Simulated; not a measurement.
# Calculated records

**Work function of W(110): what the settings cost and change**

The cell holds 7 atoms: 7 W. Cell: a = 2.737 Å, b = 2.737 Å, c = 31.407 Å, α = 90.0°, β = 90.0°, γ = 70.5°. Vacuum lies along c.

```xyz
7
Lattice="2.2345 -1.5800 0.0000 2.2345 1.5800 0.0000 0.0000 0.0000 31.4067" Properties=species:S:1:pos:R:3
W     0.0000    0.0000    9.0000
W     2.2345    0.0000   11.2345
W     0.0000    0.0000   13.4689
W     2.2345    0.0000   15.7034
W     0.0000    0.0000   17.9378
W     2.2345    0.0000   20.1723
W     0.0000    0.0000   22.4067
```

```
method                       : plane-wave DFT, PBE, built-in PAW
program                      : unnamed code
settings of one run          : metal W, face 110, setting cutoff 200 eV
cost                         : 13 runs, 25 min in all on 2 threads of Arm Neoverse N1, shared host (the runs of this entry)
notes                        : The program’s warnings: cutoff below recommended, model core unresolved on the dense grid and vacuum density over bound. Against the finest mesh, 24 points along a, the coarser ones are off by +0.17 (3), -0.22 (5) and +0.03 (11) eV. The program marks the value as in doubt in “cutoff 200 eV”. The ladder’s slabs use the tabulated experimental lattice constant (two decimals; a low-temperature value for the alkali metals).
work function, cutoff 420 eV : 4.900 eV
work function, cutoff 600 eV : 4.900 eV
work function, mesh 3x3      : 5.067 eV
work function, mesh 5x5      : 4.677 eV
```

The run at the highest cutoff gives 4.90 eV, and the settings tried spread the value from 4.68 to 5.07 eV. Against 600 eV, a cutoff of 200 eV is off by +0.148 eV.

[Logs are printed without paths, hosts, clocks, repeated set-up lines and the standing remarks that a program may print on its own settings, such as how far it seeks lower states.]

[Hosts, paths, dates, database ids (printed as entryN), source tags and the programs' standing remarks are cut or masked in the printed files.]

[Maps of the electrostatic potential energy from the program leave out the sawtooth potential of an applied field or a dipole correction, so their vacuum need not be flat; planar profiles and work functions include it.]
